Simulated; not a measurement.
# BiBr3 monolayer in a perpendicular field, part 2 of 2

What dipole does a perpendicular field induce in the BiBr3 monolayer, and does the gap follow? A positive field points along +c.

Plane-wave DFT, PBE-D3(BJ), built-in PAW.

So far. Step 2 (Relaxing the slab): The lattice constant a goes from 6.641 to 7.162 Å.

## Step 3: Atoms held, field 0

A sawtooth potential applies the field, turning back in the middle of the vacuum. With the dipole correction the typed value is the field outside the slab. The induced dipole is small, so the SCF threshold is tight.

The cell differs from the one that the last finished run ended in (c 37.028 → 21.355 Å).

File input.yaml:

```yaml
crystal:
  lattice:
    - [7.1616029584, 0.0, 0.0]
    - [-3.5808014792, 6.2021300938, 0.0]
    - [0.0, 0.0, 21.354649157]
  atoms:
    - { symbol: Br, position: [0.6568919853, 0.0, 0.421453892] }
    - { symbol: Br, position: [0.0, 0.6568919853, 0.421453892] }
    - { symbol: Br, position: [0.3431080147, 0.3431080147, 0.421453892] }
    - { symbol: Bi, position: [0.3333333333, 0.6666666667, 0.5] }
    - { symbol: Bi, position: [0.6666666667, 0.3333333333, 0.5] }
    - { symbol: Br, position: [0.3431080147, 0.0, 0.578546108] }
    - { symbol: Br, position: [0.0, 0.3431080147, 0.578546108] }
    - { symbol: Br, position: [0.6568919853, 0.6568919853, 0.578546108] }
kpoints:
  mp_grid: { grid: [12, 12, 1] }
  band_path:
    path: [[0, 0, 0], [0.5, 0, 0], [0.33333333, 0.33333333, 0], [0, 0, 0]]
    npoints: 16
hamiltonian:
  xc: pbe
  dispersion: d3bj
scf:
  occupations: { method: fermi_dirac, width: 0.02585 }
  convergence: { dr2_threshold: 1.0e-10 }
efield:
  axis: 3
  dipole_correction: true
  ramp_position: 0.97
  ramp_width: 0.06
  amplitude: 0
output:
  dos: { projected: true, e_range: [-6, 5] }
  write_potential: true
  write_density: true
  volumetric_format: npy
  elf: true
```

Run with:

```sh
> dft run input.yaml --threads 4 --pin off --max-ram 6144MiB --backend cpu --events-out ev --progress --plain --runs-dir out
```

Numbers of over 12 decimals in the logs are rounded to 6 here.

What it wrote:

```text
[...]
Crystal: 8 atoms, lattice volume = 948.514 Å³
Basis set: ecut = 420 eV, 18485 PW (Γ)
Bands: 44, of which v1, the nominal top of the filled ones, is band 36 counted from 1 (35 counted from 0)
Symmetry: 6 space group operations
k-points: 19 of 144 (time reversal used)
[...]
SCF iter   1: F=—  HF=-41499.696181 eV  |F-HF|=—  |Δ(HF+E_count)|=         —  Δρ=3.85e-4  dr2=9.34e-4  ethr=1.77e-3  p=0.000 e·Å  D=3.54e-15 V/Å  ΔV_dip=-0.00 eV  dr2_dipole=5.93e-10  V_vac-E_F(+/−)=5.62/5.62 eV  ⟨swp⟩=18.9  Hψ=5430  notcnv=0
efield: sawtooth ramp at fractional position 0.9700 (set: `efield.ramp_position`, or a place that a band, a saddle search or an elastic batch's reference lends), width 0.0600; the density the first Hamiltonian is built on has a dipole p = 0.000 e·Å; the dipole correction subtracts the counter field D = 3.54e-15 V/Å, which shifts the + side's vacuum level by -0.00 eV against the − side's; the planar-averaged density in the ramp window peaks in size at 7.1e-7 e/Å³
[...]
SCF iter   2: F=—  HF=-41499.700860 eV  |F-HF|=—  |Δ(HF+E_count)|=   4.68e-3  Δρ=2.18e-4  dr2=7.05e-4  ethr=1.30e-6  p=-0.000 e·Å  D=-3.98e-6 V/Å  ΔV_dip=0.00 eV  dr2_dipole=3.30e-9  V_vac-E_F(+/−)=5.63/5.63 eV  ⟨swp⟩=3.2  Hψ=2195  notcnv=0  defer=38
[...]
SCF iter  10: F=-41499.701987 eV  HF=-41499.701987 eV  |F-HF|=1.46e-11  |Δ(HF+E_count)|=  3.64e-11  Δρ=2.73e-8  dr2=2.68e-11  ethr=1.00e-12  p=-0.000 e·Å  D=-1.67e-7 V/Å  ΔV_dip=0.00 eV  dr2_dipole=4.24e-12  V_vac-E_F(+/−)=5.63/5.63 eV  ⟨swp⟩=13.5  Hψ=2354  notcnv=0
SCF 1 converged in 10 iterations: F = -41499.701987 eV  dr2 = 2.68e-11
[...]
NSCF: frozen V_eff on 49 k-points
efield: sawtooth ramp at fractional position 0.9700 (kept from the solve that this one continues, or follows in the run), width 0.0600; the density the first Hamiltonian is built on has a dipole p = -0.000 e·Å; the dipole correction subtracts the counter field D = -1.67e-7 V/Å, which shifts the + side's vacuum level by +0.00 eV against the − side's; the planar-averaged density in the ramp window peaks in size at 5.0e-7 e/Å³
[...]
SCF converged after 10 iterations
Free energy (F): -41499.701987 eV
[...]
Internal energy: -41499.701987 eV  (E = F + TS)
E sigma→0 (E₀):  -41499.701987 eV
Fermi energy:    -2.737566 eV
Dipole field:    D = 0.000001 V/Å  (p = 0.000006 e·Å, saw-weighted, corrected)
Work function:   Φ+ = 5.6338 eV   Φ− = 5.6338 eV
Levels:          The Fermi level and band energies are counted from a zero that moves with the ramp; work functions are not
[...]
--- Band table (eV; the first three rows and the last of 19) ---
  k-point 0: bands = [... 32 lower, -4.6424, -4.6424, -4.4660, -4.4214, -1.2920, -0.5671, -0.5671, -0.1431, ... 4 higher]
  k-point 1: bands = [... 32 lower, -4.6547, -4.6508, -4.4039, -4.3984, -1.2396, -0.5795, -0.5616, -0.1558, ... 4 higher]
  k-point 2: bands = [... 32 lower, -4.6922, -4.6724, -4.3728, -4.3132, -1.1139, -0.5984, -0.5424, -0.1914, ... 4 higher]
  k-point 18: bands = [... 32 lower, -4.6452, -4.6452, -4.4454, -4.4454, -0.8671, -0.8671, -0.5150, -0.1686, ... 4 higher]
```

Elapsed: 37 s, on 4 threads of Arm Neoverse V2, shared host; peak memory 2 GiB; 2.5 min of CPU time.

Reading the cycles: dr2 is the Hartree energy of the density residual (eV), the measure of convergence; HF is the Harris–Foulkes estimate of the energy, which meets the free energy F at convergence.

Numbers from this step:

```yaml
dipole_along_the_normal: 5.79e-6 e·Å
gap_along_the_path: 2.978 eV
smallest_direct_gap_along_the_path: 3.129 eV
ionisation_energy_upper_face: 7.166 eV
electron_affinity_upper_face: 4.188 eV
gap_the_smaller_of_path_and_mesh: 2.978 eV
```

Running mean over a fixed 2.5 Å (it still follows the layers) of the planar mean; the ramp of the sawtooth is left out. Table of electron's electrostatic potential energy less the Fermi level by z:

| z (Å) | electron's electrostatic potential energy less the Fermi level (eV) |
| --- | --- |
| 3.0 | 5.63 |
| 3.5 | 5.63 |
| 4.0 | 5.63 |
| 4.5 | 5.63 |
| 5.0 | 5.63 |
| 5.5 | 5.63 |
| 6.0 | 5.61 |
| 6.5 | 5.54 |
| 7.0 | 5.18 |
| 7.5 | 3.66 |
| 8.0 | 1.28 |
| 8.5 | -0.542 |
| 9.0 | -2.05 |
| 9.5 | -4.05 |
| 10.0 | -4.71 |
| 10.5 | -3.80 |
| 11.0 | -4.05 |
| 11.5 | -4.75 |
| 12.0 | -3.48 |
| 12.5 | -1.54 |
| 13.0 | -0.114 |
| 13.5 | 1.98 |
| 14.0 | 4.25 |
| 14.5 | 5.35 |
| 15.0 | 5.58 |
| 15.5 | 5.62 |
| 16.0 | 5.63 |
| 16.5 | 5.63 |
| 17.0 | 5.63 |
| 17.5 | 5.63 |
| 18.0 | 5.63 |

The density of states has structure finer than the step of the table below, so its rows give means over 0.25 eV, whole bins alone (the curve runs from -6 to 3.43 eV). Peaks (eV: height): -2.580: 31.6, -2.500: 75.4, -2.060: 36.8, -1.920: 70.7, -1.620: 36.8, 2.240: 26.6, 2.520: 45.6.

Table of density of states by energy, zero at the Fermi level of the run, which the smearing sets inside the gap; means over each step:

| energy (eV) | density of states (states/eV a cell) |
| --- | --- |
| -5.00 | 0 |
| -4.75 | 9.83 |
| -4.50 | 7.59 |
| -4.25 | 5.63 |
| -4.00 | 8.58 |
| -3.75 | 7.81 |
| -3.50 | 6.48 |
| -3.25 | 1.14 |
| -3.00 | 2.45 |
| -2.75 | 11.6 |
| -2.50 | 26.6 |
| -2.25 | 13.3 |
| -2.00 | 25.8 |
| -1.75 | 9.08 |
| -1.50 | 6.94 |
| -1.25 | 0 |
| -1.00 | 0 |
| -0.75 | 0 |
| -0.50 | 0 |
| -0.25 | 0 |
| 0.00 | 0 |
| 0.25 | 0 |
| 0.50 | 0 |
| 0.75 | 0 |
| 1.00 | 0 |
| 1.25 | 0 |
| 1.50 | 0.801 |
| 1.75 | 6.59 |
| 2.00 | 4.89 |
| 2.25 | 10.4 |
| 2.50 | 10.8 |
| 2.75 | 4.05 |
| 3.00 | 6.10 |
| 3.25 | 1.46 |

Projected DOS per atom over height of the atomic layer and energy from the Fermi level. Layers: Br3 Bi2 Br3 from below.

Values in states/eV, 22 rows by 3 columns, each cell a mean:
```
0.11 0.51 0.11
0.42 1.99 0.42
0.63 3.26 0.63
0.40 2.48 0.40
0.05 0.33 0.05
0.00 0.00 0.00
0.00 0.00 0.00
0.00 0.00 0.00
0.00 0.00 0.00
0.00 0.00 0.00
0.00 0.00 0.00
1.22 0.41 1.22
2.54 0.11 2.54
3.22 0.09 3.22
2.06 0.05 2.06
0.23 0.19 0.23
0.87 0.82 0.87
0.84 0.97 0.84
0.98 1.42 0.98
0.37 0.58 0.37
0.00 0.00 0.00
0.00 0.00 0.00
```
Columns: height of the atomic layer (Å) from 9 to 12.4; rows upwards: energy from the Fermi level (eV) from -5.96 to 3.4.

Electronic bands along the path, in eV, zero at the Fermi level of the run, which the smearing sets inside the gap:

| point | band 33 | band 34 | band 35 | band 36 | band 37 | band 38 | band 39 | band 40 |
| --- | --- | --- | --- | --- | --- | --- | --- | --- |
| Γ | -1.90 | -1.90 | -1.73 | -1.68 | 1.45 | 2.17 | 2.17 | 2.59 |
| halfway | -2.00 | -1.96 | -1.62 | -1.54 | 1.75 | 2.15 | 2.22 | 2.51 |
| M | -2.05 | -1.91 | -1.71 | -1.54 | 1.90 | 2.05 | 2.29 | 2.49 |
| halfway | -1.98 | -1.91 | -1.71 | -1.62 | 1.85 | 1.99 | 2.25 | 2.53 |
| K | -1.91 | -1.91 | -1.71 | -1.71 | 1.87 | 1.87 | 2.22 | 2.57 |
| halfway | -2.04 | -1.92 | -1.62 | -1.55 | 1.76 | 2.19 | 2.23 | 2.52 |
| Γ | -1.90 | -1.90 | -1.73 | -1.68 | 1.45 | 2.17 | 2.17 | 2.59 |

Electrostatic potential energy in the ca plane at fractional y = 0.333, with atoms of Br and Bi within 0.2 Å of it. With pseudopotentials it is smooth inside the atoms' cores, unlike the true potential.

Ten even steps from '0' (-63 eV) to '9' (3 eV), each cell a mean:
```
99999999999999999999999999830005999999999999
99999999999999999999999999873147999999999999
99999999999999999999999888888789999999999999
99999999999999999999998656789999999999999999
99999999999999999999986201479999999999999999
99999999999999999999983000168999999999999999
99999999999999999999973000168999999999999999
99999999999999999999986100378999999999999999
99999999999999999999988655789999999999999999
99999999999999999998888888899999999999999999
99999999999999999963258999999999999999999999
99999999999999999820017999999999999999999999
99999999999999999710006999999999999999999999
99999999999999999830027999999999999999999999
99999999999999999985579999999999999999999999
99999999999999999999999999999999999999999999
99999999999999999999999999987679999999999999
99999999999999999999999999951027999999999999
99999999999999999999999999820004899999999999
```
Columns run along c (16.0 Å, from fractional 0.09 to 0.84 of the cell; values clipped at the 3rd and 97th percentile), rows up along a (7.2 Å). Atoms in or near the plane, at fractional coordinates: Br at (0.42, 0.34), Bi at (0.50, 0.67), Br at (0.58, 0.00).

ELF in the ca plane at fractional y = 0.333, with atoms of Br and Bi within 0.2 Å of it. It is the smooth field of the valence electrons, not physical close to the nuclei.

Ten even steps from '0' (0.00) to '9' (0.88), each cell a mean:
```
00000000000000000000000015882049974200000000
00000000000000000000000013798799863100000000
00000000000000000000001222478998742100000000
00000000000000000000013444334665420000000000
00000000000000000000124433432111000000000000
00000000000000000000135221442000000000000000
00000000000000000000135221342000000000000000
00000000000000000011124423441000000000000000
00000000000000012455433444421000000000000000
00000000000000135789875332210000000000000000
00000000000001257998898521000000000000000000
00000000000001368982169730000000000000000000
00000000000001368970049840000000000000000000
00000000000001258995489730000000000000000000
00000000000000136899998510023332100000000000
00000000000000024678885201368876421000000000
00000000000000001234431003799999742100000000
00000000000000000000000015897579963100000000
00000000000000000000000026981039974200000000
```
Columns run along c (16.0 Å, from fractional 0.09 to 0.84 of the cell), rows up along a (7.2 Å). Atoms in or near the plane, at fractional coordinates: Br at (0.42, 0.34), Bi at (0.50, 0.67), Br at (0.58, 0.00).

Valence density in the ca plane at fractional y = 0.333, with atoms of Br and Bi within 0.2 Å of it. It is the smooth field of the valence electrons, not physical close to the nuclei.

Ten steps, logarithmic in the rise over the least value, from '0' (0.0 e/Å³) to '9' (7.1 e/Å³), each cell a mean:
```
00000000000000000000000012455455310000000000
00000000000000000000000112355654210000000000
00000000000000000000111223344443100000000000
00000000000000000000123455433221000000000000
00000000000000000000125788642110000000000000
00000000000000000000136999842100000000000000
00000000000000000000136999852100000000000000
00000000000000000001135788642100000000000000
00000000000000000112233565421100000000000000
00000000000000001234443332211000000000000000
00000000000000001355654321100000000000000000
00000000000000012465555311000000000000000000
00000000000000012564355310000000000000000000
00000000000000002455564310000000000000000000
00000000000000001345553210011110000000000000
00000000000000000123332111123321100000000000
00000000000000000011111011245543200000000000
00000000000000000000000012356555310000000000
00000000000000000000000012465355310000000000
```
Columns run along c (16.0 Å, from fractional 0.09 to 0.84 of the cell), rows up along a (7.2 Å). Atoms in or near the plane, at fractional coordinates: Br at (0.42, 0.34), Bi at (0.50, 0.67), Br at (0.58, 0.00).

The gap is 2.98 eV, with the valence edge 7.17 eV and the conduction edge 4.19 eV under the upper vacuum level. Spin-orbit coupling, left out in this run, matters for the bands of elements this heavy.

## Step 4: Atoms held, field 0.1 V/Å

Edit input.yaml of step 3 so:

```diff
@@ -30,5 +30,4 @@
   ramp_width: 0.06
-  amplitude: 0
+  amplitude: 0.1
 output:
-  dos: { projected: true, e_range: [-6, 5] }
   write_potential: true
@@ -36,2 +35 @@
   volumetric_format: npy
-  elf: true
```

What it wrote:

```text
[...]
Crystal: 8 atoms, lattice volume = 948.514 Å³
Basis set: ecut = 420 eV, 18485 PW (Γ)
Bands: 44, of which v1, the nominal top of the filled ones, is band 36 counted from 1 (35 counted from 0)
Symmetry: 6 space group operations
k-points: 19 of 144 (time reversal used)
[...]
k-point 0: bands = [... 32 lower, -4.6384, -4.6384, -4.4661, -4.4217, -1.2924, -0.5674, -0.5674, -0.1435, ... 4 higher]
  k-point 1: bands = [... 32 lower, -4.6551, -4.6464, -4.4042, -4.3984, -1.2401, -0.5798, -0.5620, -0.1562, ... 4 higher]
  k-point 2: bands = [... 32 lower, -4.6933, -4.6696, -4.3729, -4.3134, -1.1143, -0.5988, -0.5428, -0.1919, ... 4 higher]
  k-point 18: bands = [... 32 lower, -4.6450, -4.6450, -4.4454, -4.4454, -0.8676, -0.8676, -0.5155, -0.1690, ... 4 higher]
[key lines of the parts left out:]
SCF converged after 11 iterations
Free energy (F): -41499.707984 eV
Fermi energy:    -2.737880 eV
Dipole field:    D = 0.022880 V/Å  (p = 0.119934 e·Å, saw-weighted, corrected)
```

Run time: 37 s. Hardware: 4 threads; peak memory 1.8 GiB.

The dipole is 0.120 e·Å, and the gap 2.977 eV.

## Step 5: Single point, field -0.1 V/Å

Edit input.yaml of step 4 so:

```diff
@@ -30,3 +30,3 @@
   ramp_width: 0.06
-  amplitude: 0.1
+  amplitude: -0.1
 output:
```

What it wrote:

```text
[...]
Crystal: 8 atoms, lattice volume = 948.514 Å³
Basis set: ecut = 420 eV, 18485 PW (Γ)
Bands: 44, of which v1, the nominal top of the filled ones, is band 36 counted from 1 (35 counted from 0)
Symmetry: 6 space group operations
k-points: 19 of 144 (time reversal used)
[...]
k-point 0: bands = [... 32 lower, -4.6384, -4.6384, -4.4661, -4.4217, -1.2924, -0.5674, -0.5674, -0.1435, ... 4 higher]
  k-point 1: bands = [... 32 lower, -4.6551, -4.6464, -4.4042, -4.3984, -1.2401, -0.5798, -0.5620, -0.1562, ... 4 higher]
  k-point 2: bands = [... 32 lower, -4.6933, -4.6696, -4.3729, -4.3134, -1.1143, -0.5988, -0.5428, -0.1919, ... 4 higher]
  k-point 18: bands = [... 32 lower, -4.6450, -4.6450, -4.4454, -4.4454, -0.8676, -0.8676, -0.5155, -0.1690, ... 4 higher]
[key lines of the parts left out:]
SCF converged after 11 iterations
Free energy (F): -41499.707984 eV
Fermi energy:    -2.737880 eV
Dipole field:    D = -0.022880 V/Å  (p = -0.119933 e·Å, saw-weighted, corrected)
```

Run time: 38 s. Hardware: 4 threads; peak memory 1.8 GiB.

The dipole is -0.120 e·Å, and the gap 2.977 eV.

## Step 6: Response, atoms held

This step: plane-wave DFT, PBE-D3(BJ), built-in PAW; response to a field along the normal, atoms held.

The dipoles give the slope, and the difference of two potentials shows where the field is screened.

Numbers from this step:

| Item | Value |
| --- | --- |
| equivalent conductor thickness p/(ε₀AE) | 4.886 Å |
| distance between the outer atoms | 3.355 Å |

The dipole of the cell by applied field:

| applied field (V/Å) | dipole of the cell (e·Å) |
| --- | --- |
| -0.1000 | -0.120 |
| 0.0000 | 5.8e-6 |
| 0.1000 | 0.120 |

Local field over the applied field, running mean. From the potentials at -0.1 and 0.1 V/Å; running mean over 2.5 Å. The local field over applied field by z:

z (Å), local field over applied field and a bar from the least value:
```
      4.5      0.999 ##############################
      5.0      0.998 ##############################
      5.5      0.993 ##############################
      6.0      0.978 #############################
      6.5      0.939 ############################
      7.0      0.849 #########################
      7.5      0.708 ####################
      8.0      0.541 ###############
      8.5      0.371 #########
      9.0      0.231 ####
      9.5      0.149 #
     10.0      0.120 
     10.5      0.108 
     11.0      0.110 
     11.5      0.125 #
     12.0      0.166 ##
     12.5      0.267 #####
     13.0      0.419 ##########
     13.5      0.590 ################
     14.0      0.753 ######################
     14.5      0.881 ##########################
     15.0      0.954 ############################
     15.5      0.984 #############################
     16.0      0.995 ##############################
     16.5      0.999 ##############################
     17.0      1.000 ##############################
```

Electrons, planar mean, per unit field. The induced electron density by z:

| z (Å) | induced electron density (e/Å³ per V/Å) |
| --- | --- |
| 4.5 | 2.1e-6 |
| 5.0 | 7.6e-6 |
| 5.5 | 2.7e-5 |
| 6.0 | 9.2e-5 |
| 6.5 | 2.9e-4 |
| 7.0 | 8.3e-4 |
| 7.5 | 0.00204 |
| 8.0 | 0.00341 |
| 8.5 | 0.00230 |
| 9.0 | 0.00101 |
| 9.5 | 3.1e-4 |
| 10.0 | -6.1e-4 |
| 10.5 | -4.0e-4 |
| 11.0 | 6.1e-4 |
| 11.5 | 4.4e-4 |
| 12.0 | -5.6e-4 |
| 12.5 | -0.00126 |
| 13.0 | -0.00286 |
| 13.5 | -0.00314 |
| 14.0 | -0.00161 |
| 14.5 | -6.2e-4 |
| 15.0 | -2.1e-4 |
| 15.5 | -6.5e-5 |
| 16.0 | -1.9e-5 |
| 16.5 | -5.2e-6 |
| 17.0 | -1.4e-6 |

The smaller of the gaps on the path and on the k-mesh, counted as 0 under 0.03 eV. The gap stays at 2.98 eV for applied field from -0.1 to 0.1 V/Å.

By hand: between -0.1 and 0.1 V/Å the dipole changes by 0.2399 e·Å, a slope of 1.199 e·Å²/V. A perfect conductor of thickness t has p = ε₀AEt, so t = 180.95 × 1.199 / 44.417 = 4.89 Å (e/ε₀ = 180.95 V·Å, A in Å²).

The induced dipole is that of a conductor 4.89 Å thick.

## Step 7: What came out

- gap without field: 2.98 eV
- ionisation energy, upper face: 7.17 eV
- electron affinity, upper face: 4.19 eV
- equivalent conductor thickness, atoms held: 4.89 Å

What this shows: The induced dipole equals that of a perfect conductor 4.89 Å thick, while the outer atoms lie 3.35 Å apart; an out-of-plane ε follows only once a thickness t is chosen, by 1 − 1/ε = 4.89 Å / t. The gap stays within 0.01 eV of 2.98 eV over the fields run, up to 0.1 V/Å in size. Semilocal functionals give gaps that are too small, and excitons are not included. Spin-orbit coupling is left out, which matters for the bands of elements this heavy.

[Logs are printed without paths, hosts, clocks, repeated set-up lines and the standing remarks that a program may print on its own settings, such as how far it seeks lower states.]

[Hosts, paths, dates, database ids (printed as entryN), source tags and the programs' standing remarks are cut or masked in the printed files.]

[Maps of the electrostatic potential energy from the program leave out the sawtooth potential of an applied field or a dipole correction, so their vacuum need not be flat; planar profiles and work functions include it.]

[The density of states shown here was stored with 400 of the rows of the run's finer table, so its peaks can read low, often by over a quarter, or be missed, and its means over a window can be off by a tenth or more.]
